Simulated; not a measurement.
## SiC(111) slab, H on both faces (200 atoms): a short ab initio trajectory

Aim: follow SiC(111) slab, H on both faces (200 atoms) for a short time with forces from DFT, then look at structure and electrons in the last frame.

Main program and level: unnamed code; Kohn-Sham DFT, r2SCAN+D3(BJ), PAW (set soft_2), plane waves.

## (1) Starting point

The cell holds 200 atoms: 75 Si, 75 C and 50 H. Cell: a = 15.415 Å, b = 15.415 Å, c = 18.234 Å, α = 90.0°, β = 90.0°, γ = 60.0°. It derives from SiC (zinc-blende). Zinc-blende SiC (a = 4.36 Å), (111) slab of 6 atomic planes, 5 x 5 surface cells, H on the broken bonds of both faces, 10 Å of vacuum; displaced by a Gaussian of 0.02 Å. Regions: slab, 150 atoms (75 Si and 75 C); hydrogen, 50 atoms (50 H). Vacuum lies along c.

What the set-up can't give: Sampling is at Γ alone, for a cell whose shortest periodic width is 13 Å.

## (2) Single point at the start

A single point comes first, to see the forces before anything moves.

Contents of input.yaml:

```yaml
crystal:
  lattice:
    - [15.41493, 0.0, 0.0]
    - [7.70746, 13.34972, 0.0]
    - [0.0, 0.0, 18.23381]
  atoms:
    - { symbol: Si, position: [0.13199, 0.1322, 0.3683] }
    - { symbol: C, position: [0.20097, 0.0003, 0.33601] }
    - { symbol: Si, position: [0.06336, 0.06719, 0.50494] }
    - { symbol: C, position: [0.13215, 0.13496, 0.47265] }
    - { symbol: Si, position: [0.00252, 0.99987, 0.64483] }
    - { symbol: C, position: [0.06699, 0.06648, 0.60955] }
    - { symbol: Si, position: [0.13494, 0.33095, 0.36965] }
    - { symbol: C, position: [0.20082, 0.19835, 0.33395] }
    - { symbol: Si, position: [0.06639, 0.26769, 0.5072] }
    - { symbol: C, position: [0.13043, 0.33619, 0.47212] }
    - { symbol: Si, position: [0.00032, 0.20106, 0.64521] }
    - { symbol: C, position: [0.06701, 0.26642, 0.6094] }
    - { symbol: Si, position: [0.13369, 0.53269, 0.36897] }
    - { symbol: C, position: [0.19927, 0.39942, 0.33613] }
    - { symbol: Si, position: [0.06596, 0.46629, 0.50765] }
    - { symbol: C, position: [0.13324, 0.53477, 0.4729] }
    - { symbol: Si, position: [0.99972, 0.40065, 0.64478] }
    - { symbol: C, position: [0.06688, 0.46846, 0.60758] }
    - { symbol: Si, position: [0.13407, 0.73184, 0.36671] }
    - { symbol: C, position: [0.19829, 0.59943, 0.33444] }
    - { symbol: Si, position: [0.06735, 0.66583, 0.50551] }
    - { symbol: C, position: [0.1338, 0.73195, 0.47236] }
    - { symbol: Si, position: [0.99919, 0.59992, 0.64584] }
    - { symbol: C, position: [0.06544, 0.66574, 0.60927] }
    - { symbol: Si, position: [0.1329, 0.93339, 0.3686] }
    - { symbol: C, position: [0.19953, 0.79827, 0.33482] }
    - { symbol: Si, position: [0.06875, 0.86786, 0.5074] }
    - { symbol: C, position: [0.1363, 0.9326, 0.47318] }
    - { symbol: Si, position: [0.00284, 0.79777, 0.64384] }
    - { symbol: C, position: [0.06493, 0.86623, 0.61037] }
    - { symbol: Si, position: [0.33465, 0.13187, 0.36832] }
    - { symbol: C, position: [0.40047, 0.9975, 0.3335] }
    [... 162 atom lines left out ...]
    - { symbol: H, position: [0.99944, 0.39852, 0.27421] }
    - { symbol: H, position: [0.80364, 0.39959, 0.72596] }
    - { symbol: H, position: [0.0005, 0.59916, 0.2735] }
    - { symbol: H, position: [0.7979, 0.60076, 0.72412] }
    - { symbol: H, position: [0.99948, 0.7988, 0.27398] }
    - { symbol: H, position: [0.79985, 0.79949, 0.72423] }
kpoints:
  mp_grid: { grid: [1, 1, 1] }
hamiltonian:
  xc: r2scan
  dispersion: d3bj
scf:
  occupations: { method: fixed }
output:
  forces: true
```

The run is started by

```console
dft run input.yaml --threads 8 --pin off --max-ram 15872MiB --backend cpu --events-out ev --progress --plain --runs-dir out
```

Output:

```text
Warning: the engine holds no damping parameters fitted to this dispersion correction and functional, so the run takes those fitted to r2scan beside the three-body term, which d3bj leaves out (hamiltonian.dispersion, under Limitations)
Engine: dft, aarch64-unknown-linux-gnu
Pseudopotentials: kind: paw
Pseudopotential: Si, paw, valence charge 4, recommended cutoff 500 eV (meta_gga), Si.paw
Pseudopotential: C, paw, valence charge 4, recommended cutoff 500 eV (meta_gga), C.paw
Pseudopotential: H, paw, valence charge 1, recommended cutoff 500 eV (meta_gga), H.paw
[... 6 lines on functional and potentials left out ...]
Crystal: 200 atoms, lattice volume = 3752.245 Å³
Basis set: ecut = 500 eV, 95299 PW (Γ), exchange–correlation on 480×480×540 points (64 copies of the dense FFT grid, shifted against one another)
Bands: 525, of which v1, the nominal top of the filled ones, is band 325 counted from 1 (324 counted from 0)
Symmetry: 1 space group operations
Space group: P1 (ITA 1), of the structure as read, at distance tolerance 1.6e-4 Å
k-points: 1
[... 9 lines on functional and potentials left out ...]
Initial density: superposition of atomic densities (neutral atoms: chi_scale 0, normalization atom), corrected by the library's trained network
Initial wavefunctions: pseudopotential atomic-orbital guess
Functional: x = r2scan, c = r2scan; τ floored in thin density (d = 2e-4 eV/Å³)
SCF iter   1: F=—  HF=-67658.338773 eV  |F-HF|=—  |Δ(HF+E_count)|=         —  Δρ=5.59e-3  dr2=3.57e0  dr2_τ=1.51e1  ethr=1.77e-3  ⟨swp⟩=5.0  Hψ=2252  notcnv=0  defer=194
preconditioner: auto → Resta (q_TF=auto, 2.037 Å⁻¹)  ε∞=2.4  [insulator: Δε(μ)=2.693 eV  Ē_g=12.963 eV  n_scr=526 (ndim 8)  ℏωp=15.5 eV  f_vac=0.451  ε∞_Penn≈2.4  vacuum switching on, ρ_ref=1.2e-2 e/Å³]
SCF iter   2: F=—  HF=-67659.691055 eV  |F-HF|=—  |Δ(HF+E_count)|=    1.35e0  Δρ=3.21e-3  dr2=3.14e-1  dr2_τ=1.98e-2  ethr=5.49e-4  ⟨swp⟩=3.0  Hψ=803  notcnv=0  defer=197
SCF iter   3: F=—  HF=-67659.706664 eV  |F-HF|=—  |Δ(HF+E_count)|=   1.56e-2  Δρ=1.59e-3  dr2=6.32e-2  dr2_τ=2.05e-3  ethr=4.83e-5  ⟨swp⟩=3.0  Hψ=658  notcnv=0  defer=99
automatic band count: iteration 3 solves 426 bands in place of 525: the levels show a gap, and the empty bands left out lie too high to hold charge; the band table lists the bands solved (type scf.n_extra_bands for more)
SCF iter   4: F=—  HF=-67659.727116 eV  |F-HF|=—  |Δ(HF+E_count)|=   2.05e-2  Δρ=2.23e-4  dr2=1.80e-3  dr2_τ=3.27e-4  ethr=9.73e-6  ⟨swp⟩=2.0  Hψ=583  notcnv=0  defer=99
SCF iter   5: F=—  HF=-67659.728583 eV  |F-HF|=—  |Δ(HF+E_count)|=   1.47e-3  Δρ=5.62e-5  dr2=1.84e-4  dr2_τ=1.68e-5  ethr=2.77e-7  ⟨swp⟩=2.0  Hψ=656  notcnv=0  defer=99
SCF iter   6: F=—  HF=-67659.728780 eV  |F-HF|=—  |Δ(HF+E_count)|=   1.97e-4  Δρ=2.02e-5  dr2=2.34e-5  dr2_τ=1.90e-6  ethr=2.83e-8  ⟨swp⟩=2.0  Hψ=649  notcnv=0  defer=95
SCF iter   7: F=—  HF=-67659.728046 eV  |F-HF|=—  |Δ(HF+E_count)|=   7.34e-4  Δρ=7.27e-6  dr2=3.26e-6  dr2_τ=2.63e-7  ethr=3.61e-9  ⟨swp⟩=2.0  Hψ=744  notcnv=0  defer=95
SCF iter   8: F=—  HF=-67659.728051 eV  |F-HF|=—  |Δ(HF+E_count)|=   4.25e-6  Δρ=1.78e-6  dr2=1.46e-7  dr2_τ=7.93e-9  ethr=5.01e-10  ⟨swp⟩=2.0  Hψ=656  notcnv=0  defer=95
SCF iter   9: F=-67659.728051 eV  HF=-67659.728051 eV  |F-HF|=8.70e-9  |Δ(HF+E_count)|=   3.20e-7  Δρ=6.00e-7  dr2=2.26e-8  dr2_τ=1.91e-9  ethr=1.54e-11  ⟨swp⟩=5.0  Hψ=1411  notcnv=0
SCF 1 converged in 9 iterations: F = -67659.728051 eV  dr2 = 2.26e-8
  greatest PAW one-centre occupation: 0.663 electrons in one spin orbital (limit 2), on the C atom at site 91 (counted from 0), in its partial waves of l = 0
SCF converged after 9 iterations
Free energy (F): -67659.728051 eV
Harris-Foulkes:  -67659.728051 eV  (|F-HF|=8.70e-9)
Internal energy: -67659.728051 eV  (E = F + TS)
E sigma→0 (E₀):  -67659.728051 eV
Fermi energy:    1.226851 eV
--- Per-component energies (eV) ---
  E_band       = -3240.308871
  E_kinetic    = 10848.408520
  E_local      = -182823.881999  (includes V_loc(G=0)·N_el)
  E_nonlocal   = 3872.152864
  E_hartree    = 87318.299022
  E_xc         = -8028.343976
  E_vxc        = -9504.865368  (∫ρ·V_xc dr)
  E_paw        = -46553.533597  (= ΣΔE_a)
  E_vpaw       = -726.186651  (= ΣTr[D̂ρ^β])
  E_aug_tail   = -0.022417  (compensation charges beyond the density's cutoff)
  E_vtau       = 457.500425  (kinetic-family band-sum trace: ∫τ·v_τ [+ j·A + Jᵃ·Aᵃ] dr)
  E_ewald      = 67730.851181
  E_disp       = -16.067144  (pairwise vdW)
  E_core_change = -7.590504  (= ΣΔE_core)
  E_smearing   = -0.000000  (= −TS)
  E_closure    = -0.000000  (closes the sum)
  Σ components = -67659.728051   (vs F -67659.728051, Δ=0.00e0)
--- Forces (eV/Å), atoms counted from 1 ---
  atom   1  Si     0.90904725     0.57744956    -0.43755543
  atom   2  C     -0.80033026    -0.29268961    -0.73345952
  atom   3  Si     1.51552518    -0.06839412     0.62354882
  atom   4  C     -0.27875285    -0.40563151    -0.27631137
  atom   5  Si    -0.97457771     0.06244041    -0.85965724
  atom   6  C     -0.00408427     0.13169713     0.16764408
  atom   7  Si    -0.74745262     0.51539832    -1.29727264
  atom   8  C     -0.11481533     0.09778776     1.38638998
  atom   9  Si    -0.33754455    -0.11071048    -0.47113698
  atom  10  C      0.52052094    -0.84871052     0.31064828
  atom  11  Si     0.13378469    -0.53953895    -0.91233849
  atom  12  C      0.22291325     0.20799436     0.94985073
  atom  13  Si    -0.40331859     0.10869055    -0.69567099
  atom  14  C      0.41331591    -0.05648042    -0.60232090
[...]
atom 199  H     -0.09441710    -0.04054099     0.61623956
  atom 200  H     -0.06256338     0.00057771     1.07361353
  max |Σ_I F_I| component: 1.53e-5 eV/Å
```

Elapsed: 80 s, on 8 threads of Arm Neoverse V1, shared host; peak memory 11 GiB; 9.6 min of CPU time.

Notices of the run: dispersion damping borrowed.

Numbers from this run:

* free energy: -67659.7281 eV
* free energy per atom: -338.2986 eV/atom
* SCF cycles: 9
* r.m.s. force component: 0.6484 eV/Å
* longest force: 2.934 eV/Å
* Fermi energy: 1.227 eV

The r.m.s. force component of 0.65 eV/Å sets the starting point.

Length of the force by element:

| element | coordination | atoms | mean length of the force (eV/Å) | spread | least | most |
| --- | --- | --- | --- | --- | --- | --- |
| C | all | 75 | 1.17 | 0.524 | 0.213 | 2.93 |
| H | all | 50 | 0.518 | 0.354 | 0.0838 | 1.52 |
| Si | all | 75 | 1.14 | 0.407 | 0.434 | 2.25 |

## (3) Dynamics started at 600 K

A Nosé–Hoover thermostat steers the temperature while disturbing the dynamics little. The time step is 0.5 fs, short enough for the stretching of bonds to hydrogen.

Changes to input.yaml since step 2:

```diff
@@ -16 +16,8 @@
   forces: true
+md:
+  timestep: 0.5
+  n_steps: 60
+  ensemble: nvt_nose_hoover
+  temperature: 600
+  initial_velocities: maxwell_boltzmann
+  seed: 6313
```

Output:

```text
Warning: md: disabling space-group detection — thermal motion breaks the input geometry's symmetry, so no spatial operation reduces the k-mesh or symmetrises the density; time reversal is kept, so that k and −k are solved as one point where they differ and the mesh holds both, and exact exchange and, on two spinor components, a DFT+U term hold to it where the run has them: [...]
[...]
Crystal: 200 atoms, lattice volume = 3752.245 Å³
Basis set: ecut = 500 eV, 95299 PW (Γ), exchange–correlation on 480×480×540 points (64 copies of the dense FFT grid, shifted against one another)
Bands: 525, of which v1, the nominal top of the filled ones, is band 325 counted from 1 (324 counted from 0)
Symmetry: 1 space group operations
k-points: 1
[...]
SCF iter   1: F=—  HF=-67658.338757 eV  |F-HF|=—  |Δ(HF+E_count)|=         —  Δρ=5.59e-3  dr2=3.57e0  dr2_τ=1.51e1  ethr=1.77e-3  ⟨swp⟩=5.0  Hψ=2252  notcnv=0  defer=194
[...]
SCF iter   9: F=-67659.728051 eV  HF=-67659.728051 eV  |F-HF|=9.11e-9  |Δ(HF+E_count)|=   3.20e-7  Δρ=6.00e-7  dr2=2.25e-8  dr2_τ=1.91e-9  ethr=1.54e-11  ⟨swp⟩=5.0  Hψ=1409  notcnv=0
SCF 1 converged in 9 iterations: F = -67659.728051 eV  dr2 = 2.25e-8
[...]
md step     0: t =     0.00 fs  T =   600.0 K  F+E_penalty+E_count = -67659.72805101 eV  E_kin = 15.433644 eV  conserved = -67644.29440714 eV  (9 SCF iters)
[... from here on, the SCF cycles and remarks between the steps are left out ...]
md step     1: t =     0.50 fs  T =   593.0 K  F+E_penalty+E_count = -67659.54699420 eV  E_kin = 15.253957 eV  conserved = -67644.29303826 eV  (7 SCF iters)
md step     2: t =     1.00 fs  T =   580.0 K  F+E_penalty+E_count = -67659.20859448 eV  E_kin = 14.918721 eV  conserved = -67644.28988560 eV  (7 SCF iters)
md step     3: t =     1.50 fs  T =   562.8 K  F+E_penalty+E_count = -67658.76220041 eV  E_kin = 14.476344 eV  conserved = -67644.28590389 eV  (7 SCF iters)
md step     4: t =     2.00 fs  T =   543.8 K  F+E_penalty+E_count = -67658.26948890 eV  E_kin = 13.987086 eV  conserved = -67644.28252863 eV  (7 SCF iters)
md step     5: t =     2.50 fs  T =   524.9 K  F+E_penalty+E_count = -67657.78274381 eV  E_kin = 13.502160 eV  conserved = -67644.28085068 eV  (4 SCF iters)
md step     6: t =     3.00 fs  T =   507.2 K  F+E_penalty+E_count = -67657.32830685 eV  E_kin = 13.047783 eV  conserved = -67644.28100870 eV  (4 SCF iters)
md step     7: t =     3.50 fs  T =   490.7 K  F+E_penalty+E_count = -67656.90409469 eV  E_kin = 12.622590 eV  conserved = -67644.28229980 eV  (3 SCF iters)
md step     8: t =     4.00 fs  T =   474.6 K  F+E_penalty+E_count = -67656.48987975 eV  E_kin = 12.207334 eV  conserved = -67644.28375369 eV  (3 SCF iters)
md step     9: t =     4.50 fs  T =   457.9 K  F+E_penalty+E_count = -67656.06204253 eV  E_kin = 11.779134 eV  conserved = -67644.28464125 eV  (3 SCF iters)
md step    10: t =     5.00 fs  T =   440.2 K  F+E_penalty+E_count = -67655.60502254 eV  E_kin = 11.322715 eV  conserved = -67644.28468186 eV  (7 SCF iters)
md step    11: t =     5.50 fs  T =   421.2 K  F+E_penalty+E_count = -67655.11622215 eV  E_kin = 10.835407 eV  conserved = -67644.28395365 eV  (4 SCF iters)
md step    12: t =     6.00 fs  T =   401.5 K  F+E_penalty+E_count = -67654.60537971 eV  E_kin = 10.326718 eV  conserved = -67644.28268700 eV  (4 SCF iters)
md step    13: t =     6.50 fs  T =   381.6 K  F+E_penalty+E_count = -67654.09122742 eV  E_kin = 9.815128 eV  conserved = -67644.28113506 eV  (3 SCF iters)
md step    14: t =     7.00 fs  T =   362.5 K  F+E_penalty+E_count = -67653.59753940 eV  E_kin = 9.324162 eV  conserved = -67644.27954807 eV  (3 SCF iters)
md step    15: t =     7.50 fs  T =   345.2 K  F+E_penalty+E_count = -67653.14904566 eV  E_kin = 8.878272 eV  conserved = -67644.27820430 eV  (3 SCF iters)
md step    16: t =     8.00 fs  T =   330.4 K  F+E_penalty+E_count = -67652.76699038 eV  E_kin = 8.498429 eV  conserved = -67644.27737889 eV  (3 SCF iters)
md step    17: t =     8.50 fs  T =   318.7 K  F+E_penalty+E_count = -67652.46478418 eV  E_kin = 8.197858 eV  conserved = -67644.27726442 eV  (3 SCF iters)
md step    18: t =     9.00 fs  T =   310.2 K  F+E_penalty+E_count = -67652.24492951 eV  E_kin = 7.979004 eV  conserved = -67644.27792839 eV  (3 SCF iters)
md step    19: t =     9.50 fs  T =   304.5 K  F+E_penalty+E_count = -67652.09805537 eV  E_kin = 7.832580 eV  conserved = -67644.27929603 eV  (3 SCF iters)
md step    20: t =    10.00 fs  T =   300.9 K  F+E_penalty+E_count = -67652.00427682 eV  E_kin = 7.738977 eV  conserved = -67644.28110345 eV  (7 SCF iters)
md step    21: t =    10.50 fs  T =   298.3 K  F+E_penalty+E_count = -67651.93759666 eV  E_kin = 7.672752 eV  conserved = -67644.28280380 eV  (4 SCF iters)
md step    22: t =    11.00 fs  T =   295.9 K  F+E_penalty+E_count = -67651.87453993 eV  E_kin = 7.611221 eV  conserved = -67644.28360808 eV  (4 SCF iters)
md step    23: t =    11.50 fs  T =   293.4 K  F+E_penalty+E_count = -67651.80592388 eV  E_kin = 7.545852 eV  conserved = -67644.28286567 eV  (3 SCF iters)
[...]
md step    53: t =    26.50 fs  T =   297.3 K  F+E_penalty+E_count = -67651.73613011 eV  E_kin = 7.648129 eV  conserved = -67644.28423743 eV  (4 SCF iters)
md step    54: t =    27.00 fs  T =   294.9 K  F+E_penalty+E_count = -67651.66482513 eV  E_kin = 7.584858 eV  conserved = -67644.28410129 eV  (4 SCF iters)
md step    55: t =    27.50 fs  T =   291.8 K  F+E_penalty+E_count = -67651.57683037 eV  E_kin = 7.506089 eV  conserved = -67644.28288311 eV  (3 SCF iters)
md step    56: t =    28.00 fs  T =   288.8 K  F+E_penalty+E_count = -67651.49079104 eV  E_kin = 7.429889 eV  conserved = -67644.28114960 eV  (3 SCF iters)
md step    57: t =    28.50 fs  T =   287.0 K  F+E_penalty+E_count = -67651.43320893 eV  E_kin = 7.381969 eV  conserved = -67644.27970596 eV  (3 SCF iters)
md step    58: t =    29.00 fs  T =   287.1 K  F+E_penalty+E_count = -67651.42633881 eV  E_kin = 7.384009 eV  conserved = -67644.27916822 eV  (3 SCF iters)
md step    59: t =    29.50 fs  T =   289.4 K  F+E_penalty+E_count = -67651.47896031 eV  E_kin = 7.444769 eV  conserved = -67644.27961608 eV  (4 SCF iters)
md step    60: t =    30.00 fs  T =   293.8 K  F+E_penalty+E_count = -67651.58486539 eV  E_kin = 7.558496 eV  conserved = -67644.28065691 eV  (7 SCF iters)
[...]
SCF iter   2: F=-67651.584865 eV  HF=-67651.584865 eV  |F-HF|=7.36e-9  |Δ(HF+E_count)|=   1.10e-8  Δρ=3.04e-7  dr2=4.11e-9  dr2_τ=3.60e-10  ethr=3.66e-12  ⟨swp⟩=3.0  Hψ=1119  notcnv=0
SCF 62 converged in 2 iterations: F = -67651.584865 eV  dr2 = 4.11e-9
SCF converged after 2 iterations
Free energy (F): -67651.584865 eV
[...]
Internal energy: -67651.584865 eV  (E = F + TS)
E sigma→0 (E₀):  -67651.584865 eV
Fermi energy:    1.114011 eV
[...]
--- Forces (eV/Å), atoms counted from 1 ---
  atom   1  Si     0.47290922     0.02666315    -0.53302737
  atom   2  C     -1.06825216    -0.75785461    -0.06031611
  atom   3  Si    -1.20760532     0.73235008    -1.36450566
  atom   4  C      0.01626428     1.02781019     1.51736233
  atom   5  Si     0.30310218    -0.80666971    -0.54700350
  atom   6  C      0.75534867    -0.12558222    -0.83322973
  atom   7  Si     0.26384114    -0.46844749     0.12942194
  atom   8  C     -1.33353406    -0.03674190     0.03855648
  atom   9  Si     1.83391765     0.05279066     0.79480336
  atom  10  C     -0.82328511     1.14184106    -0.46731387
  atom  11  Si     0.44852100     0.02490999    -0.00524704
  atom  12  C     -0.75114542     1.58053278    -0.72857085
  atom  13  Si     0.16567167     1.40210743     1.00517370
  atom  14  C     -1.41445852     1.29428290     0.87828911
[...]
atom 199  H     -0.41650361    -0.01429797     1.48988296
  atom 200  H     -0.50206873    -0.43638498     1.35736569
  max |Σ_I F_I| component: 8.78e-5 eV/Å
--- MD trajectory: 60 steps, t = 0.0 → 30.0 fs ---
  final state: T = 293.8 K   F+E_penalty+E_count = -67651.58486539 eV   E_kin = 7.558496 eV
  conserved energy: peak-to-peak 1.776e-2 eV (8.880e-5 eV/atom) over 30.0 fs
```

Run time: 47 min. Hardware: 8 threads; peak memory 11 GiB.

The program notes that it switched symmetry off.

The trajectory, sampled:

```
time (fs)  T (K)  potential (meV/atom)  conserved (meV/atom)
      0.0    600                   0.0                  0.00
      2.0    544                   7.3                  0.06
      4.0    475                  16.2                  0.05
      6.0    401                  25.6                  0.06
      8.0    330                  34.8                  0.09
     10.0    301                  38.6                  0.07
     12.0    291                  39.9                  0.07
     14.0    311                  37.4                  0.07
     16.0    352                  32.2                  0.03
     18.0    351                  32.5                  0.06
     20.0    343                  33.6                  0.06
     22.0    339                  34.2                  0.04
     24.0    314                  37.7                  0.07
     26.0    299                  39.7                  0.06
     28.0    289                  41.2                  0.07
     30.0    294                  40.7                  0.07
```

Mean square displacement from the first frame to the last: Si 0.012 Å², C 0.014 Å², H 0.053 Å².

The mean square displacement by time lag:

| time lag (fs) | C (Å²) | H (Å²) | Si (Å²) |
| --- | --- | --- | --- |
| 0.50 | 1.9e-5 | 2.1e-4 | 8.7e-6 |
| 1.00 | 7.7e-5 | 8.1e-4 | 3.5e-5 |
| 1.50 | 1.7e-4 | 0.00180 | 7.8e-5 |
| 2.00 | 3.1e-4 | 0.00314 | 1.4e-4 |
| 2.50 | 4.8e-4 | 0.00479 | 2.1e-4 |
| 3.50 | 9.2e-4 | 0.00889 | 4.1e-4 |
| 4.00 | 0.00119 | 0.0112 | 5.2e-4 |
| 4.50 | 0.00149 | 0.0137 | 6.5e-4 |
| 5.00 | 0.00182 | 0.0164 | 7.9e-4 |
| 5.50 | 0.00218 | 0.0190 | 9.4e-4 |
| 6.50 | 0.00297 | 0.0244 | 0.00127 |
| 7.00 | 0.00340 | 0.0271 | 0.00145 |
| 7.50 | 0.00384 | 0.0298 | 0.00163 |
| 8.00 | 0.00431 | 0.0324 | 0.00183 |
| 8.50 | 0.00479 | 0.0350 | 0.00202 |
| 9.50 | 0.00579 | 0.0400 | 0.00244 |
| 10.00 | 0.00631 | 0.0425 | 0.00265 |
| 10.50 | 0.00683 | 0.0450 | 0.00287 |
| 11.00 | 0.00736 | 0.0475 | 0.00310 |
| 11.50 | 0.00789 | 0.0499 | 0.00332 |
| 12.50 | 0.00894 | 0.0549 | 0.00379 |
| 13.00 | 0.00946 | 0.0574 | 0.00404 |
| 13.50 | 0.00997 | 0.0599 | 0.00428 |
| 14.00 | 0.0105 | 0.0624 | 0.00453 |
| 15.00 | 0.0114 | 0.0672 | 0.00503 |

The drift taken off is the plain mean over atoms, not the centre of mass, so with hydrogen in the cell the heavy atoms' values at short lags are too large.

Over the second half of 30 fs the temperature averages 324 K, falling from about 350 to 290 K (means over the first and last quarter of that half). The conserved energy stays within 0.089 meV/atom, peak to peak. From first frame to last H has the largest mean square displacement, 0.053 Å² at the end; the farthest move is 0.48 Å. The mean temperature of 324 K lies well off the 600 K of the input, so the thermostat hasn't yet brought the run to equilibrium. The run spans 0.03 ps, too short for its means to be equilibrium values.

[end of part 1 of 2]

[Logs are printed without paths, hosts, clocks, repeated set-up lines and the standing remarks that a program may print on its own settings, such as how far it seeks lower states.]

[Hosts, paths, dates, database ids (printed as entryN), source tags and the programs' standing remarks are cut or masked in the printed files.]
